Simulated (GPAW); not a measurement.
WO2 (2H monolayer), treated twice.

The cell holds 3 atoms: 1 W and 2 O. Its edges and angles: a = 2.782 Å, b = 2.782 Å, c = 13.900 Å, α = 90.0°, β = 90.0°, γ = 120.0°. Vacuum lies along c.

```xyz
3
Lattice="2.7825 0.0000 0.0000 -1.3912 2.4097 0.0000 0.0000 0.0000 13.9000" Properties=species:S:1:pos:R:3
W     0.0000    1.6065    6.9500
O     1.3912    0.8032    8.1628
O     1.3912    0.8032    5.7372
```

The structure was relaxed with LDA. The runs that relaxed it are not among those shown. Spin-orbit coupling is left out unless a run names it.

The first (GPAW, one-shot HSE06 on LDA, PAW, 9×9×1 mesh, static) moved the gap on the mesh from 1.45 eV to 2.34 eV.

Question: What gap does the second give (GPAW, one-shot Hartree-Fock on LDA, PAW, 9×9×1 mesh, static)?

7.22 eV, that is +4.88 eV from the first. Without screening, exchange opens the gap far too much.

Measured cost of this study's runs, whether or not they are used above (GPAW, WO2, 3 atoms, cutoff 600 eV), all on 8 MPI ranks of Arm Neoverse V1, shared host:

| run | level | k-mesh | wall time |
| --- | --- | --- | --- |
| SCF | LDA | 15×15×1 | 8 s |
| hybrid levels | HSE06 on LDA | 9×9×1 | 4.2 s |
| hybrid levels | Hartree-Fock on LDA | 9×9×1 | 4 s |

Each time is that of one step. Some steps read the files of earlier runs, which need not all be listed here.

[Paths, hosts, dates, memory and timing lines, banners, echoed tables and standing remarks are left out of the program output.]

[Logs are printed without paths, hosts, clocks, repeated set-up lines and the standing remarks that a program may print on its own settings, such as how far it seeks lower states.]

[Runs of the session that timed out or met a known fault of the program may be left out.]

[Hosts, paths, dates, database ids (printed as entryN), source tags and the programs' standing remarks are cut or masked in the printed files.]
